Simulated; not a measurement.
# Lattice dynamics of CsSrF3 (Pm-3m)

How does CsSrF3 (Pm-3m) vibrate, and is this structure a minimum?

Program: an electronic-structure code. Level of theory: DFT PBEsol, scalar-relativistic, plane waves, PAW; PAW set soft_1. Results are calculated unless marked as measured.

**1. Set-up**

Symmetry: Pm-3m, No. 221, cubic system. Conventional cell: a = 4.763 Å, b = 4.763 Å, c = 4.763 Å, α = 90.00°, β = 90.00°, γ = 90.00°. Nearest to Cs lie 12 F at 3.37 Å. Sr has 6 F at 2.38 Å nearest. F has 2 Sr at 2.38 Å and 4 Cs at 3.37 Å nearest. Farther neighbours and most contacts between anions are not listed.

Structure file:

```cif
data_structure
_symmetry_space_group_name_H-M 'Pm-3m'
_symmetry_Int_Tables_number 221
_cell_length_a 4.7632
_cell_length_b 4.7632
_cell_length_c 4.7632
_cell_angle_alpha 90.000
_cell_angle_beta 90.000
_cell_angle_gamma 90.000
_cell_volume 108.07
loop_
_atom_site_label
_atom_site_type_symbol
_atom_site_symmetry_multiplicity
_atom_site_Wyckoff_symbol
_atom_site_fract_x
_atom_site_fract_y
_atom_site_fract_z
_atom_site_occupancy
Cs1 Cs 1 a 0.00000 0.00000 0.00000 1
Sr1 Sr 1 b 0.50000 0.50000 0.50000 1
F1 F 3 c 0.00000 0.50000 0.50000 1
```

**2. Bringing the structure to rest**

Harmonic phonons are second derivatives at a point where the forces vanish, and they are wanted at zero stress, so atoms and cell are relaxed first.

The input, input.yaml:

```yaml
crystal:
  lattice:
    - [4.76324701, 0.0, 0.0]
    - [0.0, 4.76324701, 0.0]
    - [0.0, 0.0, 4.76324701]
  atoms:
    - { symbol: Cs, position: [0.0, 0.0, 0.0] }
    - { symbol: Sr, position: [0.5, 0.5, 0.5] }
    - { symbol: F, position: [0.0, 0.5, 0.5] }
    - { symbol: F, position: [0.5, 0.0, 0.5] }
    - { symbol: F, position: [0.5, 0.5, 0.0] }
kpoints:
  mp_grid: { grid: [6, 6, 6] }
hamiltonian:
  xc: pbesol
  pseudopotentials: { kind: paw, paw: { folder: soft_1 }, xc_functional: pbe }
scf:
  occupations: { method: gaussian, width: 0.02 }
output:
  forces: true
  stress: true
  eigenvalues: true
  write_density: true
  write_potential: true
  elf: true
  volumetric_format: npy
relax:
  adjacent_minimum: "off"
  f_tol: 0.005
  max_steps: 80
  cell: { stress_tol: 0.05 }
```

Command:

```bash
> dft run input.yaml --threads 4 --pin off --max-ram 10240MiB --backend cpu --events-out ev --progress --plain --runs-dir out
```

Numbers of over 12 decimals in the logs are rounded to 6 here.

Output:

```text
Engine: dft, aarch64-unknown-linux-gnu
Pseudopotentials: kind: paw
Pseudopotential: Cs, paw, valence charge 9, recommended cutoff 420 eV (normal), soft_1/Cs.paw
Pseudopotential: Sr, paw, valence charge 10, recommended cutoff 420 eV (normal), soft_1/Sr.paw
Pseudopotential: F, paw, valence charge 7, recommended cutoff 420 eV (normal), soft_1/F.paw
Functional definition: PBEsol
  exchange = pbesol_x
  correlation = pbesol_c
Crystal: 5 atoms, lattice volume = 108.071 Å³
Basis set: ecut = 420 eV, 2103 PW (Γ), exchange–correlation on 64×64×64 points (8 copies of the dense FFT grid, shifted against one another)
Bands: 25, of which v1, the nominal top of the filled ones, is band 20 counted from 1 (19 counted from 0)
Symmetry: 48 space group operations
Space group: Pm-3m (ITA 221), of the structure as read, at distance tolerance 4.8e-5 Å
k-points: 20 of 216
Non-local potential: Cs, projectors of the file, l = 0: 3, l = 1: 2, l = 2: 2, l = 3: 2
Non-local potential: Sr, projectors of the file, l = 0: 3, l = 1: 2, l = 2: 2
Non-local potential: F, projectors of the file, l = 0: 2, l = 1: 2, l = 2: 1
PAW form: soft (Blöchl's): semilocal exchange-correlation on the pseudo side does not see the compensation charge
PAW frozen core: Cs, regenerated for the run's functional, and the local potential with it (the file was generated under x = pbe(κ = 0.804, μ = 0.219515), c = pbe(β = 0.066725))
PAW frozen core: Sr, regenerated for the run's functional, and the local potential with it (the file was generated under x = pbe(κ = 0.804, μ = 0.219515), c = pbe(β = 0.066725))
PAW frozen core: F, regenerated for the run's functional, and the local potential with it (the file was generated under x = pbe(κ = 0.804, μ = 0.219515), c = pbe(β = 0.066725))
PAW one-centre angular grid: Cs, 194 points (default); XC on 64 Gauss nodes
PAW one-centre angular grid: Sr, 110 points (default); XC on 64 Gauss nodes
PAW one-centre angular grid: F, 110 points (default); XC on 64 Gauss nodes
Initial density: superposition of atomic densities (chi_scale 0.1, normalization cell, long waves kept (reshape's long-wave potential 0.00 eV rms))
Initial wavefunctions: pseudopotential atomic-orbital guess
Functional: x = pbesol(κ = 0.804, μ = 0.123457), c = pbesol(β = 0.046)
SCF iter   1: F=—  HF=-11494.423544 eV  |F-HF|=—  |Δ(HF+E_count)|=         —  Δρ=1.65e-1  dr2=2.50e1  ethr=3.10e-3  ⟨swp⟩=10.8  Hψ=3538  notcnv=0
preconditioner: auto → Resta (q_TF=auto, 2.312 Å⁻¹)  ε∞=3.5  [insulator: Δε(μ)=3.075 eV  Ē_g=13.642 eV  σ=0.020 eV  W_gap=1.00  n_scr=26 (ndim 8)  ℏωp=21.4 eV  f_vac=0.001  D(μ)=0.00/eV (n_scr^D=0)  ε∞_Penn≈3.5]
SCF iter   2: F=—  HF=-11489.099750 eV  |F-HF|=—  |Δ(HF+E_count)|=    5.32e0  Δρ=7.53e-2  dr2=3.55e0  ethr=3.10e-3  ⟨swp⟩=4.0  Hψ=1464  notcnv=0  defer=20
SCF iter   3: F=—  HF=-11488.283202 eV  |F-HF|=—  |Δ(HF+E_count)|=   8.17e-1  Δρ=1.85e-2  dr2=4.96e-1  ethr=3.10e-3  ⟨swp⟩=2.2  Hψ=1017  notcnv=0  defer=20
SCF iter   4: F=—  HF=-11488.182718 eV  |F-HF|=—  |Δ(HF+E_count)|=   1.00e-1  Δρ=5.94e-3  dr2=3.80e-2  ethr=1.24e-3  ⟨swp⟩=2.4  Hψ=1089  notcnv=0  defer=20
SCF iter   5: F=—  HF=-11488.183398 eV  |F-HF|=—  |Δ(HF+E_count)|=   6.80e-4  Δρ=1.35e-3  dr2=1.79e-3  ethr=9.50e-5  ⟨swp⟩=2.8  Hψ=881  notcnv=0  defer=20
SCF iter   6: F=—  HF=-11488.183778 eV  |F-HF|=—  |Δ(HF+E_count)|=   3.80e-4  Δρ=3.41e-4  dr2=1.70e-4  ethr=4.47e-6  ⟨swp⟩=2.1  Hψ=891  notcnv=0  defer=20
SCF iter   7: F=—  HF=-11488.183806 eV  |F-HF|=—  |Δ(HF+E_count)|=   2.85e-5  Δρ=9.67e-5  dr2=1.26e-5  ethr=4.24e-7  ⟨swp⟩=2.1  Hψ=783  notcnv=0  defer=20
SCF iter   8: F=—  HF=-11488.184559 eV  |F-HF|=—  |Δ(HF+E_count)|=   7.53e-4  Δρ=1.35e-5  dr2=8.49e-8  ethr=2.50e-10  ⟨swp⟩=17.8  Hψ=5217  notcnv=0
SCF iter   9: F=-11488.184559 eV  HF=-11488.184559 eV  |F-HF|=1.78e-10  |Δ(HF+E_count)|=   1.32e-7  Δρ=2.07e-6  dr2=2.80e-9  ethr=2.12e-10  ⟨swp⟩=7.3  Hψ=3475  notcnv=0
SCF 1 converged in 9 iterations: F = -11488.184559 eV  dr2 = 2.80e-9
  greatest PAW one-centre occupation: 0.987 electrons in one spin orbital (limit 2), on the Sr atom at site 1 (counted from 0), in its partial waves of l = 0
relax step   1: F+E_penalty+E_count = -11488.18455936 eV  Δ(F+E_penalty+E_count) = +0.000e0 eV  max|allowed force component| = 2.935e-29 eV/Å  Δτ_max = 0.0000 Å  P = -0.689 GPa  Ω = 108.071 Å³  (9 SCF iters, dr2 threshold 1.00e-7 eV, accepted)
Crystal: 5 atoms, lattice volume = 106.201 Å³
Initial density: handed on by an earlier stage of this run
Initial wavefunctions: those handed on with the density
iter 1 solved again at ethr=6.16e-6 eV; its pass at ethr=3.10e-3 eV (dr2=2.46e-3 eV) is discarded
SCF iter   1: F=—  HF=-11488.190642 eV  |F-HF|=—  |Δ(HF+E_count)|=         —  Δρ=1.33e-3  dr2=2.41e-3  ethr=6.16e-6  ⟨swp⟩=1.0  Hψ=2950  notcnv=0
preconditioner: auto → Resta (q_TF=auto, 2.319 Å⁻¹)  ε∞=3.0  [insulator: Δε(μ)=6.280 eV  Ē_g=15.632 eV  σ=0.020 eV  W_gap=1.00  n_scr=26 (ndim 8)  ℏωp=22.2 eV  f_vac=0.038  D(μ)=0.00/eV (n_scr^D=0)  ε∞_Penn≈3.0]
SCF iter   2: F=—  HF=-11488.189929 eV  |F-HF|=—  |Δ(HF+E_count)|=   7.13e-4  Δρ=8.05e-4  dr2=4.38e-4  ethr=6.03e-6  ⟨swp⟩=2.1  Hψ=765  notcnv=0
SCF iter   3: F=—  HF=-11488.190482 eV  |F-HF|=—  |Δ(HF+E_count)|=   5.53e-4  Δρ=2.89e-4  dr2=1.30e-4  ethr=1.10e-6  ⟨swp⟩=2.1  Hψ=698  notcnv=0
SCF iter   4: F=—  HF=-11488.190439 eV  |F-HF|=—  |Δ(HF+E_count)|=   4.34e-5  Δρ=6.48e-5  dr2=4.93e-6  ethr=3.24e-7  ⟨swp⟩=2.0  Hψ=771  notcnv=0
SCF iter   5: F=-11488.190440 eV  HF=-11488.190440 eV  |F-HF|=9.16e-8  |Δ(HF+E_count)|=   1.46e-6  Δρ=9.63e-6  dr2=1.54e-7  ethr=1.25e-9  ⟨swp⟩=11.8  Hψ=4728  notcnv=0
SCF 2 converged in 5 iterations: F = -11488.190440 eV  dr2 = 1.54e-7
relax step   2: F+E_penalty+E_count = -11488.19044011 eV  Δ(F+E_penalty+E_count) = -5.881e-3 eV  max|allowed force component| = 1.133e-29 eV/Å  Δτ_max = 0.0000 Å  P = +0.093 GPa  Ω = 106.201 Å³  energy of the carried Pulay correction = +2.333e-3 eV  (5 SCF iters, dr2 threshold 5.00e-7 eV, accepted)
Crystal: 5 atoms, lattice volume = 106.420 Å³
iter 1 solved again at ethr=7.19e-8 eV; its pass at ethr=3.10e-3 eV (dr2=2.87e-5 eV) is discarded
SCF iter   1: F=—  HF=-11488.189548 eV  |F-HF|=—  |Δ(HF+E_count)|=         —  Δρ=1.54e-4  dr2=3.16e-5  ethr=7.19e-8  ⟨swp⟩=2.0  Hψ=2850  notcnv=0
preconditioner: auto → Resta (q_TF=auto, 2.318 Å⁻¹)  ε∞=3.0  [insulator: Δε(μ)=6.298 eV  Ē_g=15.639 eV  σ=0.020 eV  W_gap=1.00  n_scr=26 (ndim 8)  ℏωp=22.2 eV  f_vac=0.038  D(μ)=0.00/eV (n_scr^D=0)  ε∞_Penn≈3.0]
SCF iter   2: F=—  HF=-11488.190225 eV  |F-HF|=—  |Δ(HF+E_count)|=   6.78e-4  Δρ=9.13e-5  dr2=5.56e-6  ethr=7.19e-8  ⟨swp⟩=2.0  Hψ=800  notcnv=0
SCF iter   3: F=—  HF=-11488.190227 eV  |F-HF|=—  |Δ(HF+E_count)|=   2.05e-6  Δρ=3.37e-5  dr2=1.66e-6  ethr=1.39e-8  ⟨swp⟩=2.8  Hψ=890  notcnv=0
SCF iter   4: F=—  HF=-11488.190227 eV  |F-HF|=—  |Δ(HF+E_count)|=   6.39e-7  Δρ=7.25e-6  dr2=5.66e-8  ethr=4.15e-9  ⟨swp⟩=2.0  Hψ=771  notcnv=0
SCF iter   5: F=-11488.190227 eV  HF=-11488.190227 eV  |F-HF|=8.77e-10  |Δ(HF+E_count)|=   8.94e-9  Δρ=1.37e-6  dr2=1.94e-9  ethr=5.43e-11  ⟨swp⟩=10.1  Hψ=3684  notcnv=0
SCF 3 converged in 5 iterations: F = -11488.190227 eV  dr2 = 1.94e-9
relax step   3: F+E_penalty+E_count = -11488.19022675 eV  Δ(F+E_penalty+E_count) = +2.134e-4 eV  max|allowed force component| = 4.907e-29 eV/Å  Δτ_max = 0.0000 Å  P = -0.002 GPa  Ω = 106.420 Å³  energy of the carried Pulay correction = +2.057e-3 eV  (5 SCF iters, dr2 threshold 2.17e-8 eV, accepted)
Initial wavefunctions: pseudopotential atomic-orbital guess (no wavefunctions were taken with the density)
iter 1 solved again at ethr=4.75e-7 eV; its pass at ethr=3.10e-3 eV (dr2=1.90e-4 eV) is discarded
SCF iter   1: F=—  HF=-11488.187701 eV  |F-HF|=—  |Δ(HF+E_count)|=         —  Δρ=9.49e-5  dr2=1.47e-6  ethr=4.75e-7  ⟨swp⟩=3.8  Hψ=4714  notcnv=0
preconditioner: auto → Resta (q_TF=auto, 2.318 Å⁻¹)  ε∞=3.0  [insulator: Δε(μ)=6.295 eV  Ē_g=15.638 eV  σ=0.020 eV  W_gap=1.00  n_scr=26 (ndim 8)  ℏωp=22.2 eV  f_vac=0.038  D(μ)=0.00/eV (n_scr^D=0)  ε∞_Penn≈3.0]
SCF iter   2: F=—  HF=-11488.188391 eV  |F-HF|=—  |Δ(HF+E_count)|=   6.90e-4  Δρ=4.00e-5  dr2=5.97e-7  ethr=3.67e-9  ⟨swp⟩=2.5  Hψ=914  notcnv=0
SCF iter   3: F=—  HF=-11488.188392 eV  |F-HF|=—  |Δ(HF+E_count)|=   1.57e-7  Δρ=2.13e-5  dr2=6.34e-8  ethr=1.49e-9  ⟨swp⟩=2.0  Hψ=680  notcnv=0
SCF iter   4: F=—  HF=-11488.188392 eV  |F-HF|=—  |Δ(HF+E_count)|=   8.47e-8  Δρ=1.77e-6  dr2=2.19e-9  ethr=1.59e-10  ⟨swp⟩=2.0  Hψ=680  notcnv=0
SCF iter   5: F=—  HF=-11488.188392 eV  |F-HF|=—  |Δ(HF+E_count)|=  2.15e-10  Δρ=3.18e-7  dr2=5.92e-11  ethr=5.46e-12  ⟨swp⟩=2.0  Hψ=728  notcnv=0
SCF iter   6: F=-11488.188392 eV  HF=-11488.188392 eV  |F-HF|=5.46e-12  |Δ(HF+E_count)|=  9.09e-11  Δρ=1.07e-7  dr2=7.98e-12  ethr=1.00e-12  ⟨swp⟩=7.3  Hψ=2717  notcnv=0
SCF 4 converged in 6 iterations: F = -11488.188392 eV  dr2 = 7.98e-12
relax step   4: F+E_penalty+E_count = -11488.18839164 eV  Δ(F+E_penalty+E_count) = +1.835e-3 eV  max|allowed force component| = 1.260e-28 eV/Å  Δτ_max = 0.0000 Å  P = -0.044 GPa  Ω = 106.420 Å³  stress off target by 4.35e-2 GPa  SCF on the basis re-selected at this cell (its energy is not comparable with the rows above)  (6 SCF iters)
basis re-selected at this cell: Δ(F+E_penalty+E_count) = +1.835e-3 eV, ΔP = -0.041 GPa vs the last step (what re-selecting the basis moved, of the pressure what is left beyond the Pulay correction that the steps carried, after the strain that the cell walked since its last selection, with what the two solves' SCF thresholds leave and, on support functions, any second-order correction that the steps lacked; it is no m [...]
SCF converged after 6 iterations
Free energy (F): -11488.188392 eV
Harris-Foulkes:  -11488.188392 eV  (|F-HF|=5.46e-12)
Internal energy: -11488.188392 eV  (E = F + TS)
E sigma→0 (E₀):  -11488.188392 eV
Fermi energy:    5.352766 eV
--- Per-component energies (eV) ---
  E_band       = -228.293358
  E_kinetic    = 972.379710
  E_local      = -2936.008520  (includes V_loc(G=0)·N_el)
  E_nonlocal   = 520.995493
  E_hartree    = 1036.678220
  E_xc         = -582.443870
  E_vxc        = -590.415876  (∫ρ·V_xc dr)
  E_paw        = -8211.003819  (= ΣΔE_a)
  E_vpaw       = -268.602598  (= ΣTr[D̂ρ^β])
  E_aug_tail   = 0.002064  (compensation charges beyond the density's cutoff)
  E_ewald      = -2289.193511
  E_core_change = 0.405840  (= ΣΔE_core)
  E_smearing   = -0.000000  (= −TS)
  E_closure    = -0.000000  (closes the sum)
  Σ components = -11488.188392   (vs F -11488.188392, Δ=0.00e0)
--- Forces (eV/Å), atoms counted from 1 ---
  atom   1  Cs     0.00000000     0.00000000    -0.00000000
  atom   2  Sr     0.00000000     0.00000000     0.00000000
  atom   3  F      0.00000000    -0.00000000     0.00000000
  atom   4  F      0.00000000     0.00000000     0.00000000
  atom   5  F     -0.00000000     0.00000000     0.00000000
  max |Σ_I F_I| component: 8.52e-29 eV/Å
--- Stress (GPa, compression-positive) ---
       -0.043526      -0.000000       0.000000
       -0.000000      -0.043526       0.000000
        0.000000       0.000000      -0.043526
  P = ⅓ Tr σ = -0.0435 GPa (-0.435 kbar)
--- Band table (eV; the first three rows and the last of 20) ---
  k-point 0: bands = [... 16 lower, 1.9286, 2.2051, 2.2051, 2.2051, 8.5004, 9.8974, 9.8974, 10.8491, ... 1 higher]
  k-point 1: bands = [... 16 lower, 1.8914, 1.9110, 2.2015, 2.2015, 8.8770, 10.0762, 10.2125, 10.9834, ... 1 higher]
  k-point 2: bands = [... 16 lower, 1.8147, 1.8147, 2.1962, 2.1962, 9.6716, 10.4815, 11.0152, 11.3580, ... 1 higher]
  k-point 19: bands = [... 16 lower, 1.5541, 2.1650, 2.1650, 2.1650, 10.6868, 10.6868, 10.6868, 12.7053, ... 1 higher]
--- Relaxed structure (3 steps of the walk, 3 accepted, 1 SCFs on fresh bases) ---
  F+E_penalty+E_count = -11488.18839164 eV   max|allowed force component| = 1.260e-28 eV/Å   (the final SCF, on the basis selected at the relaxed cell)
  cell:  # Å, volume = 106.4198 Å³
    - [4.738863, 0, 0]
    - [0, 4.738863, 0.0]
    - [0, 0.0, 4.738863]
  atoms:
    - { symbol: Cs, position: [0, 0, 0] }
    - { symbol: Sr, position: [0.500000, 0.500000, 0.500000] }
    - { symbol: F, position: [0, 0.500000, 0.500000] }
    - { symbol: F, position: [0.500000, 0, 0.500000] }
    - { symbol: F, position: [0.500000, 0.500000, 0] }
```

Run time: 4.6 s. Hardware: 4 threads of Arm Neoverse V1, shared host; peak memory 0.47 GiB.

Step by step:

| step | energy less that of the first step (eV) | largest force component (eV/Å) | pressure (GPa) | volume (Å³) |
| --- | --- | --- | --- | --- |
| 1 | 0.0000 | 0.0000 | -0.69 | 108.07 |
| 2 | -0.0059 | 0.0000 | 0.09 | 106.20 |
| 3 | -0.0057 | 0.0000 | 0.00 | 106.42 |
| 4* | -0.0038 | 0.0000 | -0.04 | 106.42 |

Relaxation steps marked * repeat the geometry before them on a plane-wave basis chosen anew for their cell, so energy and pressure can jump there.

Forces are held to the 48 operations that the run works with; a distortion that breaks them can't arise in this run.

| conventional cell, symmetrised | before | after | change |
| --- | --- | --- | --- |
| a (Å) | 4.763 | 4.739 | -0.5 % |
| b (Å) | 4.763 | 4.739 | -0.5 % |
| c (Å) | 4.763 | 4.739 | -0.5 % |
| volume (Å³/atom) | 21.61 | 21.28 | -1.5 % |

Final coordinates:

```cif
data_structure
_symmetry_space_group_name_H-M 'P 1'
_symmetry_Int_Tables_number 1
_cell_length_a 4.7389
_cell_length_b 4.7389
_cell_length_c 4.7389
_cell_angle_alpha 90.000
_cell_angle_beta 90.000
_cell_angle_gamma 90.000
_cell_volume 106.42
loop_
_atom_site_label
_atom_site_type_symbol
_atom_site_fract_x
_atom_site_fract_y
_atom_site_fract_z
_atom_site_occupancy
Cs1 Cs 0.00000 0.00000 0.00000 1
Sr2 Sr 0.50000 0.50000 0.50000 1
F3 F 0.00000 0.50000 0.50000 1
F4 F 0.50000 0.00000 0.50000 1
F5 F 0.50000 0.50000 0.00000 1
```

This step gave:

| Property | Result |
| --- | --- |
| pressure | -0.04353 GPa |
| gap on the k-mesh | 6.295 eV |
| volume per atom | 21.28 Å³ |
| direct gap on mesh | 6.295 eV |

Valence density in the ac plane at fractional y = 0.500, with atoms of Sr and F within 0.2 Å of it. It is the smooth field of the valence electrons, not physical close to the nuclei.

Values in e/Å³, 14 rows by 14 columns, each cell a mean:
```
 0  0  0  0  0  2  6  9  4  1  0  0  0  0
 0  0  0  0  0  1  2  2  1  0  0  0  0  0
 0  0  0  0  0  0  0  0  0  0  0  0  0  0
 0  0  0  0  0  0  0  0  0  0  0  0  0  0
 1  1  0  0  0  1  1  2  1  1  0  0  0  1
 6  3  1  0  1  2  2  2  2  1  0  0  1  4
12  6  1  0  1  2  2  2  2  2  0  0  2  9
 9  4  1  0  1  2  3  2  2  1  0  0  2  6
 2  1  0  0  0  1  2  2  2  1  0  0  1  2
 0  0  0  0  0  0  1  1  1  0  0  0  0  0
 0  0  0  0  0  0  0  0  0  0  0  0  0  0
 0  0  0  0  0  0  1  1  1  0  0  0  0  0
 0  0  0  0  0  1  4  6  3  1  0  0  0  0
 0  0  0  0  0  2  9 12  6  1  0  0  0  0
```
Columns run along a (4.7 Å), rows up along c (4.7 Å). Atoms in or near the plane, at fractional coordinates: Sr at (0.50, 0.50), F at (0.00, 0.50), F at (0.50, 0.00).

ELF in the ac plane at fractional y = 0.500, with atoms of Sr and F within 0.2 Å of it. It is the smooth field of the valence electrons, not physical close to the nuclei.

Values, 14 rows by 14 columns, each cell a mean:
```
0.01 0.01 0.03 0.21 0.58 0.78 0.75 0.68 0.78 0.73 0.43 0.10 0.01 0.01
0.01 0.01 0.02 0.10 0.38 0.63 0.75 0.76 0.72 0.55 0.24 0.04 0.01 0.01
0.12 0.08 0.03 0.02 0.10 0.21 0.31 0.33 0.27 0.17 0.05 0.02 0.04 0.10
0.47 0.37 0.15 0.03 0.06 0.18 0.29 0.32 0.25 0.12 0.03 0.05 0.24 0.43
0.75 0.68 0.40 0.07 0.30 0.70 0.81 0.81 0.78 0.58 0.12 0.17 0.55 0.73
0.75 0.78 0.58 0.12 0.52 0.83 0.70 0.58 0.78 0.78 0.25 0.27 0.72 0.78
0.55 0.75 0.65 0.15 0.60 0.79 0.34 0.09 0.58 0.81 0.32 0.33 0.76 0.68
0.68 0.78 0.62 0.14 0.57 0.82 0.55 0.34 0.70 0.81 0.29 0.31 0.75 0.75
0.78 0.75 0.48 0.09 0.40 0.78 0.82 0.79 0.83 0.70 0.18 0.21 0.63 0.78
0.62 0.52 0.26 0.04 0.14 0.40 0.57 0.60 0.52 0.30 0.06 0.10 0.38 0.58
0.24 0.17 0.06 0.02 0.04 0.09 0.14 0.15 0.12 0.07 0.03 0.02 0.10 0.21
0.03 0.02 0.01 0.06 0.26 0.48 0.62 0.65 0.58 0.40 0.15 0.03 0.02 0.03
0.01 0.01 0.02 0.17 0.52 0.75 0.78 0.75 0.78 0.68 0.37 0.08 0.01 0.01
0.00 0.01 0.03 0.24 0.62 0.78 0.68 0.55 0.75 0.75 0.47 0.12 0.01 0.01
```
Columns run along a (4.7 Å), rows up along c (4.7 Å). Atoms in or near the plane, at fractional coordinates: Sr at (0.50, 0.50), F at (0.00, 0.50), F at (0.50, 0.00).

Electrostatic potential energy in the ac plane at fractional y = 0.500, with atoms of Sr and F within 0.2 Å of it. With pseudopotentials it is smooth inside the atoms' cores, unlike the true potential.

Ten even steps from '0' (-123 eV) to '9' (10 eV), each cell a mean:
```
99999866799999
99999988999999
99999999999999
99999999999999
99999876789999
78998621379997
67998400169986
67998500279986
89999754689998
99999988899999
99999999999999
99999999999999
99999977899999
99999866799999
```
Columns run along a (4.7 Å; values clipped at the 3rd and 97th percentile), rows up along c (4.7 Å). Atoms in or near the plane, at fractional coordinates: Sr at (0.50, 0.50), F at (0.00, 0.50), F at (0.50, 0.00).

In this step the volume went from 21.61 to 21.28 Å³/atom.

**3. Relaxing to small forces for the phonons**

Phonons need a cell at rest on their own settings, so the relaxation is repeated with tight tolerances on forces and stress on the k mesh and occupations of the first response run.

input.yaml, the sections that differ from step 2:

```yaml
crystal:
  lattice:
    - [4.7388633068, 0.0, 0.0]
    - [0.0, 4.7388633068, 0.0]
    - [0.0, 0.0, 4.7388633068]
  atoms:
    - { symbol: Cs, position: [0.0, 0.0, 0.0] }
    - { symbol: Sr, position: [0.5, 0.5, 0.5] }
    - { symbol: F, position: [0.0, 0.5, 0.5] }
    - { symbol: F, position: [0.5, 0.0, 0.5] }
    - { symbol: F, position: [0.5, 0.5, 0.0] }
scf:
  occupations: { method: fixed }
output:
  forces: true
  stress: true
  eigenvalues: true
relax:
  adjacent_minimum: "off"
  f_tol: 0.001
  max_steps: 60
  cell: { stress_tol: 0.01 }
# kpoints, hamiltonian: as in step 2
```

Output:

```text
[...]
Crystal: 5 atoms, lattice volume = 106.420 Å³
Basis set: ecut = 420 eV, 2103 PW (Γ), exchange–correlation on 64×64×64 points (8 copies of the dense FFT grid, shifted against one another)
Bands: 25, of which v1, the nominal top of the filled ones, is band 20 counted from 1 (19 counted from 0)
Symmetry: 48 space group operations
[...]
k-points: 20 of 216
[...]
--- Relaxed structure (2 steps of the walk, 2 accepted, 1 SCFs on fresh bases) ---
[...]
cell:  # Å, volume = 106.3073 Å³
    - [4.737193, 0, 0]
    - [0, 4.737193, 0]
    - [0, 0, 4.737193]
  atoms:
    - { symbol: Cs, position: [0, 0, 0] }
    - { symbol: Sr, position: [0.5, 0.5, 0.5] }
    - { symbol: F, position: [0, 0.5, 0.5] }
    - { symbol: F, position: [0.5, 0, 0.5] }
    - { symbol: F, position: [0.5, 0.5, 0] }
[key lines of the parts left out:]
SCF converged after 8 iterations
Free energy (F): -11488.188435 eV
Fermi energy:    2.214855 eV
P = ⅓ Tr σ = 0.0028 GPa (0.028 kbar)
```

The job ended after 3.4 s (4 threads; peak memory 0.45 GiB).

Little changed from the start: no atom moved by 0.005 Å and no cell edge by 0.1 %.

This step gave:

```
pressure           : 0.002807 GPa
gap on the k-mesh  : 6.299 eV
volume per atom    : 21.26 Å³
direct gap on mesh : 6.299 eV
```

The forces vanish by symmetry and the pressure is 0.003 GPa, within the tolerances set. The cell now holds 21.26 Å³/atom.

[end of part 1 of 3]

[Logs are printed without paths, hosts, clocks, repeated set-up lines and the standing remarks that a program may print on its own settings, such as how far it seeks lower states.]

[Hosts, paths, dates, database ids (printed as entryN), source tags and the programs' standing remarks are cut or masked in the printed files.]
